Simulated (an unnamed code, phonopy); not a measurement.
## SnOs (hypothetical): free energy at 0 K against volume, fitted and tested on a withheld row

System: SnOs (hypothetical), 1 Sn and 1 Os in the cell, space group Pm-3m. From the study “SnOs (hypothetical, Pm-3m): thermal expansion from first principles”.

Method: DFT PBE, scalar-relativistic, plane waves, PAW (unnamed code). The q-mesh is coarse, and the expansion can converge slowly with it. C_P at room temperature is 99 % of the classical 3R an atom. In this metal the study includes the electrons' free energy, which adds a term that grows with temperature, so the heat capacities need not level off at 3R.

The table, with one value held back:

```tsv
volume (Å³/atom)	free energy at 0 K (meV/atom)
17.228	0.83
17.396	1.31
17.488	2.38
17.565	?
17.736	7.95
```

**Question.** What free energy at 0 K should the row at volume = 17.565 Å³/atom hold? Fit a suitable law to the other rows.

**Law.** Energy against volume follows the Birch–Murnaghan form, which is a polynomial in the Eulerian strain: second order (which fixes B′ at 4), a parabola in t = (V/17.488)^(−2/3) − 1. In symbols, E = c0 + c1 t + c2 t², with free energy at 0 K in meV/atom.

**Fit.** Least squares on 4 rows gives c0 = 2.3785, c1 = -383.21 and c2 = 22805.2.

```tsv
volume (Å³/atom)	t	computed	fit	computed − fit
17.228	0.010036	0.83	0.830	0.000
17.396	0.0035226	1.31	1.312	-0.002
17.488	0	2.38	2.378	0.002
17.736	-0.0093438	7.95	7.950	0.000
```

The slope vanishes at t = 0.008402, so the minimum lies at V = 17.488 × (1 + t)^(−3/2) = 17.27 Å³/atom. There B = V d²E/dV² = (4/9)(1 + t)² (d²E/dt²) / V = 191 GPa.

**Prediction.** At volume = 17.565 Å³/atom, t = -0.0029246, so the law predicts 3.694 meV/atom. The computed value is 3.71 meV/atom, 0.016 above the prediction. The row lies between fitted rows, so this is an interpolation.

Measured cost of this study's runs, whether or not they are used above (unnamed code, PBE, SnOs, 2 atoms), all on 4 threads of Arm Neoverse V1, shared host:

| run | k-mesh | cutoff | q-mesh | wall time |
| --- | --- | --- | --- | --- |
| SCF | 6×6×6 | 420 eV | – | 0.37 s |
| cell relaxation | 6×6×6 | 420 eV | – | 2.7 s |
| cell relaxation | 14×14×14 | 420 eV | – | 5 s |
| cell relaxation | 16×16×16 | 420 eV | – | 6.3 s |
| DFPT phonons and thermal expansion | 16×16×16 | 487.2 eV | 2×2×2 | 15 min |

[Logs are printed without paths, hosts, clocks, repeated set-up lines and the standing remarks that a program may print on its own settings, such as how far it seeks lower states.]

[Hosts, paths, dates, database ids (printed as entryN), source tags and the programs' standing remarks are cut or masked in the printed files.]

[A step with changed settings may run another functional than the one named; its input shows which.]
